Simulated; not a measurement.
## BiSb (model cell, started as rocksalt type): the cell at rest

Aim: bring BiSb (model cell, started as rocksalt type) to small forces and stress, as phonons need.

Calculated with an electronic-structure code; DFT PBE, scalar-relativistic, plane waves, PAW.

The structure was built from a prototype and need not be the compound's stable phase.

## 1. The structure

It takes space group Fm-3m (No. 225, cubic). Conventional cell: a = 6.200 Å, b = 6.200 Å, c = 6.200 Å, α = 90.00°, β = 90.00°, γ = 90.00°. Sb has 6 Bi at 3.10 Å nearest. Bi has 6 Sb at 3.10 Å nearest. Farther neighbours are not listed.

As a file:

```cif
data_structure
_symmetry_space_group_name_H-M 'P 1'
_symmetry_Int_Tables_number 1
_cell_length_a 4.3841
_cell_length_b 4.3841
_cell_length_c 4.3841
_cell_angle_alpha 60.000
_cell_angle_beta 60.000
_cell_angle_gamma 60.000
_cell_volume 59.58
loop_
_atom_site_label
_atom_site_type_symbol
_atom_site_fract_x
_atom_site_fract_y
_atom_site_fract_z
_atom_site_occupancy
Sb1 Sb 0.00000 0.00000 0.00000 1
Bi2 Bi 0.50000 0.50000 0.50000 1
```

## 2. A coarse first look

A quick single point on a coarse mesh tells whether the cell has a gap and how far it is from rest, which sets the k mesh and smearing that follow.

Contents of input.yaml:

```yaml
crystal:
  lattice:
    - [0.0, 3.1, 3.1]
    - [3.1, 0.0, 3.1]
    - [3.1, 3.1, 0.0]
  atoms:
    - { symbol: Sb, position: [0.0, 0.0, 0.0] }
    - { symbol: Bi, position: [0.5, 0.5, 0.5] }
kpoints:
  mp_grid: { grid: [6, 6, 6] }
hamiltonian:
  xc: pbe
scf:
  occupations: { method: gaussian, width: 0.1 }
output:
  forces: true
  stress: true
  eigenvalues: true
```

On the command line:

```console
> dft run input.yaml --threads 4 --pin off --max-ram 7168MiB --backend cpu --events-out ev --progress --plain --runs-dir out
```

Numbers of over 12 decimals in the logs are rounded to 6 here.

Log:

```text
Engine: dft, aarch64-unknown-linux-gnu
Pseudopotentials: kind: paw
Pseudopotential: Sb, paw, valence charge 15, recommended cutoff 420 eV (normal), Sb.paw
Pseudopotential: Bi, paw, valence charge 15, recommended cutoff 420 eV (normal), Bi.paw
Functional definition: PBE
  parameter kappa = 0.804
  parameter beta = 0.066725
  exchange = pbe_x(kappa = kappa, mu = beta*pi^2/3)
[...]
--- Band table (eV; the first three rows and the last of 16) ---
  k-point 0: bands = [... 11 lower, 5.6403, 9.5768, 9.5768, 9.5768, 14.6015, 14.6015, 14.6015, 16.3003]
  k-point 1: bands = [... 11 lower, 4.5675, 9.6659, 9.6659, 10.0810, 13.5474, 13.5474, 13.5860, 16.0547]
  k-point 2: bands = [... 11 lower, 2.6461, 10.0158, 10.0158, 10.6080, 11.9798, 11.9798, 12.2096, 17.3565]
  k-point 15: bands = [... 11 lower, 2.3972, 5.8481, 6.8545, 9.5637, 13.5466, 14.9371, 17.2367, 18.0217]
[key lines of the parts left out:]
SCF converged after 7 iterations
Free energy (F): -18880.845674 eV
Fermi energy:    11.222544 eV
P = ⅓ Tr σ = 6.0621 GPa (60.621 kbar)
```

Elapsed: 0.45 s, on 4 threads of Arm Neoverse V2, shared host; peak memory 0.31 GiB; 1.3 s of CPU time.

Numbers from this step:

```yaml
pressure: 6.062 GPa
volume_per_atom: 29.79 Å³
gap_on_the_k_mesh: 0 eV
```

The coarse mesh shows no gap and a pressure of 6.1 GPa.

## 3. Bringing the structure to rest

Harmonic phonons are second derivatives at a point where the forces vanish, and they are wanted at zero stress, so atoms and cell are relaxed first.

input.yaml, the sections that differ from step 2:

```yaml
kpoints:
  mp_grid: { grid: [12, 12, 12] }
relax:
  adjacent_minimum: "off"
  f_tol: 0.005
  max_steps: 80
  cell: { stress_tol: 0.05 }
# crystal, hamiltonian, scf, output: as in step 2
```

Log:

```text
[...]
Crystal: 2 atoms, lattice volume = 59.582 Å³
Basis set: ecut = 420 eV, 1211 PW (Γ), exchange–correlation on 60×60×60 points (8 copies of the dense FFT grid, shifted against one another)
Bands: 19, of which v1, the nominal top of the filled ones, is band 15 counted from 1 (14 counted from 0)
Symmetry: 48 space group operations
[...]
k-points: 72 of 1728
[...]
SCF iter   1: F=—  HF=-18880.867907 eV  |F-HF|=—  |Δ(HF+E_count)|=         —  Δρ=1.48e-3  dr2=2.46e-3  ethr=1.77e-3  ⟨swp⟩=5.9  Hψ=6922  notcnv=0
[...]
SCF iter   7: F=-18880.866156 eV  HF=-18880.866156 eV  |F-HF|=1.99e-8  |Δ(HF+E_count)|=   6.36e-8  Δρ=7.48e-6  dr2=2.36e-8  ethr=3.33e-10  ⟨swp⟩=5.2  Hψ=5352  notcnv=0
SCF 1 converged in 7 iterations: F = -18880.866156 eV  dr2 = 2.36e-8
[...]
relax step   1: F+E_penalty+E_count = -18880.86615616 eV  Δ(F+E_penalty+E_count) = +0.000e0 eV  max|allowed force component| = 5.995e-29 eV/Å  Δτ_max = 0.0000 Å  P = +5.923 GPa  Ω = 59.582 Å³  (7 SCF iters, dr2 threshold 1.00e-7 eV, accepted)
Crystal: 2 atoms, lattice volume = 68.728 Å³
Basis set: ecut = 420 eV, 1363 PW (Γ), exchange–correlation on 60×60×60 points (8 copies of the dense FFT grid, shifted against one another)
[...]
iter 1 solved again at ethr=1.85e-5 eV; its pass at ethr=3.10e-3 eV (dr2=5.56e-3 eV) is discarded
[...]
SCF iter   6: F=-18880.938876 eV  HF=-18880.938875 eV  |F-HF|=1.26e-7  |Δ(HF+E_count)|=   1.65e-6  Δρ=9.46e-6  dr2=5.06e-8  ethr=6.67e-10  ⟨swp⟩=7.0  Hψ=7141  notcnv=0
SCF 2 converged in 6 iterations: F = -18880.938876 eV  dr2 = 5.06e-8
relax step   2: F+E_penalty+E_count = -18880.93887553 eV  Δ(F+E_penalty+E_count) = -7.272e-2 eV  max|allowed force component| = 3.841e-29 eV/Å  Δτ_max = 0.0000 Å  P = -2.254 GPa  Ω = 68.728 Å³  energy of the carried Pulay correction = -1.868e-3 eV  (6 SCF iters, dr2 threshold 2.00e-7 eV, accepted)
Crystal: 2 atoms, lattice volume = 65.938 Å³
Basis set: ecut = 420 eV, 1243 PW (Γ), exchange–correlation on 60×60×60 points (8 copies of the dense FFT grid, shifted against one another)
[...]
SCF iter   5: F=-18880.963115 eV  HF=-18880.963115 eV  |F-HF|=9.60e-8  |Δ(HF+E_count)|=   1.25e-6  Δρ=7.94e-6  dr2=4.05e-8  ethr=6.67e-10  ⟨swp⟩=6.3  Hψ=6463  notcnv=0
SCF 3 converged in 5 iterations: F = -18880.963115 eV  dr2 = 4.05e-8
relax step   3: F+E_penalty+E_count = -18880.96311526 eV  Δ(F+E_penalty+E_count) = -2.424e-2 eV  max|allowed force component| = 2.887e-28 eV/Å  Δτ_max = 0.0000 Å  P = -0.396 GPa  Ω = 65.938 Å³  energy of the carried Pulay correction = -1.327e-3 eV  (5 SCF iters, dr2 threshold 2.00e-7 eV, accepted)
[...]
relax step   4: F+E_penalty+E_count = -18880.96386603 eV  Δ(F+E_penalty+E_count) = -7.508e-4 eV  max|allowed force component| = 5.897e-29 eV/Å  Δτ_max = 0.0000 Å  P = +0.037 GPa  Ω = 65.374 Å³  energy of the carried Pulay correction = -1.214e-3 eV  (4 SCF iters, dr2 threshold 2.00e-7 eV, accepted)
Basis set: ecut = 420 eV, 1243 PW (Γ), exchange–correlation on 64×64×64 points (8 copies of the dense FFT grid, shifted against one another)
[...]
SCF iter   7: F=-18880.964880 eV  HF=-18880.964880 eV  |F-HF|=7.28e-12  |Δ(HF+E_count)|=  4.00e-11  Δρ=4.27e-8  dr2=1.56e-12  ethr=1.00e-12  ⟨swp⟩=6.2  Hψ=6064  notcnv=0
SCF 5 converged in 7 iterations: F = -18880.964880 eV  dr2 = 1.56e-12
relax step   5: F+E_penalty+E_count = -18880.96488009 eV  Δ(F+E_penalty+E_count) = -1.014e-3 eV  max|allowed force component| = 7.997e-29 eV/Å  Δτ_max = 0.0000 Å  P = +0.027 GPa  Ω = 65.374 Å³  stress off target by 2.67e-2 GPa  SCF on the basis re-selected at this cell (its energy is not comparable with the rows above)  (7 SCF iters)
basis re-selected at this cell: Δ(F+E_penalty+E_count) = -1.014e-3 eV, ΔP = -0.010 GPa vs the last step (what re-selecting the basis moved, of the pressure what is left beyond the Pulay correction that the steps carried, after the strain that the cell walked since its last selection, with what the two solves' SCF thresholds leave and, on support functions, any second-order correction that the steps lacked; it is no measure of the basis error at this ecutwfc). The dense FFT grid was sized anew with the basis: this SCF ran on 32×32×32 points, the steps before it on 30×30×30, so part of this shift can come from that change (see relax.cell in the input reference). [rest of the remark cut]
SCF converged after 7 iterations
Free energy (F): -18880.964880 eV
[...]
Internal energy: -18880.960693 eV  (E = F + TS)
E sigma→0 (E₀):  -18880.962786 eV
Entropy (-TS):   -0.004187 eV (-2.094 meV/atom)
Fermi energy:    9.712232 eV
[...]
--- Stress (GPa, compression-positive) ---
        0.026701      -0.000000      -0.000000
       -0.000000       0.026701       0.000000
       -0.000000       0.000000       0.026701
  P = ⅓ Tr σ = 0.0267 GPa (0.267 kbar)
--- Band table (eV; the first three rows and the last of 72) ---
  k-point 0: bands = [... 11 lower, 3.7171, 8.2927, 8.2927, 8.2927, 12.9104, 12.9104, 12.9104, 14.9101]
  k-point 1: bands = [... 11 lower, 3.4948, 8.3128, 8.3128, 8.3952, 12.6030, 12.6210, 12.6210, 14.7489]
  k-point 2: bands = [... 11 lower, 2.9195, 8.3791, 8.3791, 8.6226, 11.9475, 11.9705, 11.9705, 14.7119]
  k-point 71: bands = [... 11 lower, 0.9393, 5.3857, 5.3857, 9.7587, 10.0820, 15.0095, 15.0095, 15.6646]
--- Relaxed structure (4 steps of the walk, 4 accepted, 1 SCFs on fresh bases) ---
  F+E_penalty+E_count = -18880.96488009 eV   max|allowed force component| = 7.997e-29 eV/Å   (the final SCF, on the basis selected at the relaxed cell)
  cell:  # Å, volume = 65.3735 Å³
    - [0, 3.197353, 3.197353]
    - [3.197353, 0, 3.197353]
    - [3.197353, 3.197353, 0]
  atoms:
    - { symbol: Sb, position: [0, 0, 0] }
    - { symbol: Bi, position: [0.5, 0.5, 0.5] }
```

The job ended after 5.5 s (4 threads; peak memory 0.41 GiB; 20 s of CPU time).

Relaxation path:

| step | energy less that of the first step (eV) | largest force component (eV/Å) | pressure (GPa) | volume (Å³) |
| --- | --- | --- | --- | --- |
| 1 | 0.0000 | 0.0000 | 5.92 | 59.58 |
| 2 | -0.0727 | 0.0000 | -2.25 | 68.73 |
| 3 | -0.0970 | 0.0000 | -0.40 | 65.94 |
| 4 | -0.0977 | 0.0000 | 0.04 | 65.37 |
| 5* | -0.0987 | 0.0000 | 0.03 | 65.37 |

Relaxation steps marked * repeat the geometry before them on a plane-wave basis chosen anew for their cell, so energy and pressure can jump there.

Forces are held to the 48 operations that the run works with; a distortion that breaks them can't arise in this run.

| conventional cell, symmetrised | before | after | change |
| --- | --- | --- | --- |
| a (Å) | 6.200 | 6.395 | +3.1 % |
| b (Å) | 6.200 | 6.395 | +3.1 % |
| c (Å) | 6.200 | 6.395 | +3.1 % |
| volume (Å³/atom) | 29.79 | 32.69 | +9.7 % |

Final coordinates:

```xyz
2
Lattice="0.0000 3.1974 3.1974 3.1974 0.0000 3.1974 3.1974 3.1974 0.0000" Properties=species:S:1:pos:R:3 pbc="T T T"
Sb    0.0000    0.0000    0.0000
Bi    3.1974    3.1974    3.1974
```

Numbers from this step:

```
pressure        : 0.02670 GPa
volume per atom : 32.69 Å³
```

In this step the volume went from 29.79 to 32.69 Å³/atom.

## 4. Relaxation

The relaxation is repeated from its end on the same settings, as a check that it has come to rest.

input.yaml: that of step 3 with these lines changed.

```diff
@@ -2,5 +2,5 @@
   lattice:
-    - [0.0, 3.1, 3.1]
-    - [3.1, 0.0, 3.1]
-    - [3.1, 3.1, 0.0]
+    - [0.0, 3.1973533563, 3.1973533563]
+    - [3.1973533563, 0.0, 3.1973533563]
+    - [3.1973533563, 3.1973533563, 0.0]
   atoms:
```

Log:

```text
[...]
Crystal: 2 atoms, lattice volume = 65.374 Å³
Basis set: ecut = 420 eV, 1243 PW (Γ), exchange–correlation on 64×64×64 points (8 copies of the dense FFT grid, shifted against one another)
Bands: 19, of which v1, the nominal top of the filled ones, is band 15 counted from 1 (14 counted from 0)
[... 1 set-up line as in the run before ...]
[...]
k-points: 72 of 1728
[...]
k-point 71: bands = [... 11 lower, 0.9393, 5.3857, 5.3857, 9.7587, 10.0820, 15.0095, 15.0095, 15.6646]
--- Relaxed structure (1 steps of the walk, 1 accepted, 1 SCFs on fresh bases) ---
[...]
cell:  # Å, volume = 65.3735 Å³
    - [0.0, 3.1973533563, 3.1973533563]
    - [3.1973533563, 0.0, 3.1973533563]
    - [3.1973533563, 3.1973533563, 0.0]
  atoms:
    - { symbol: Sb, position: [0.0, 0.0, 0.0] }
    - { symbol: Bi, position: [0.5, 0.5, 0.5] }
[key lines of the parts left out:]
SCF converged after 6 iterations
Free energy (F): -18880.964880 eV
Fermi energy:    9.712233 eV
P = ⅓ Tr σ = 0.0267 GPa (0.267 kbar)
```

Run time: 2.9 s. Hardware: 4 threads; peak memory 0.41 GiB.

Little changed from the start: no atom moved by 0.005 Å and no cell edge by 0.1 %.

In this step the volume went from 32.69 to 32.69 Å³/atom.

## 5. Tight relaxation

Phonons need a cell at rest on their own settings, so the relaxation is repeated with tight tolerances on forces and stress on the k mesh and occupations of the first response run.

input.yaml, the sections that differ from step 4:

```yaml
scf:
  occupations: { method: methfessel_paxton, width: 0.2 }
relax:
  adjacent_minimum: "off"
  f_tol: 0.001
  max_steps: 60
  cell: { stress_tol: 0.01 }
# crystal, kpoints, hamiltonian, output: as in step 4
```

Log:

```text
[...]
Crystal: 2 atoms, lattice volume = 65.374 Å³
Basis set: ecut = 420 eV, 1243 PW (Γ), exchange–correlation on 64×64×64 points (8 copies of the dense FFT grid, shifted against one another)
Bands: 19, of which v1, the nominal top of the filled ones, is band 15 counted from 1 (14 counted from 0)
[... 1 set-up line as in the run before ...]
[...]
k-points: 72 of 1728
[...]
k-point 71: bands = [... 11 lower, 0.9353, 5.3815, 5.3815, 9.7528, 10.0742, 15.0032, 15.0032, 15.6548]
--- Relaxed structure (2 steps of the walk, 2 accepted, 1 SCFs on fresh bases) ---
[...]
cell:  # Å, volume = 65.4030 Å³
    - [0, 3.197833, 3.197833]
    - [3.197833, 0, 3.197833]
    - [3.197833, 3.197833, 0]
  atoms:
    - { symbol: Sb, position: [0, 0, 0] }
    - { symbol: Bi, position: [0.5, 0.5, 0.5] }
[key lines of the parts left out:]
SCF converged after 8 iterations
Free energy (F): -18880.962543 eV
Fermi energy:    9.708509 eV
P = ⅓ Tr σ = -0.0078 GPa (-0.078 kbar)
```

It took 4 s on 4 threads; peak memory 0.41 GiB; 14 s of CPU time.

Little changed from the start: no atom moved by 0.005 Å and no cell edge by 0.1 %.

This step gave:

| Quantity | Value |
| --- | --- |
| pressure | -0.007842 GPa |
| volume per atom | 32.70 Å³ |

The forces vanish by symmetry and the pressure is -0.008 GPa, within the tolerances set. The cell now holds 32.70 Å³/atom.

## 6. Results

```
space group after relaxation (within 0.01 Å) : Fm-3m
lattice constant a                           : 6.396 Å
lattice constant b                           : 6.396 Å
lattice constant c                           : 6.396 Å
volume per atom                              : 32.7 Å³
```

In words: The forces vanish by symmetry and the pressure is -0.008 GPa, within the tolerances set. The cell now holds 32.70 Å³/atom. The relaxation keeps the symmetry of its start, so it says nothing on stability against lower symmetry. Spin-orbit coupling is left out, which can matter for the heavy elements here. The starting cell was built on a prototype and not taken from a measurement, so the phase need not exist.

[Logs are printed without paths, hosts, clocks, repeated set-up lines and the standing remarks that a program may print on its own settings, such as how far it seeks lower states.]

[Hosts, paths, dates, database ids (printed as entryN), source tags and the programs' standing remarks are cut or masked in the printed files.]
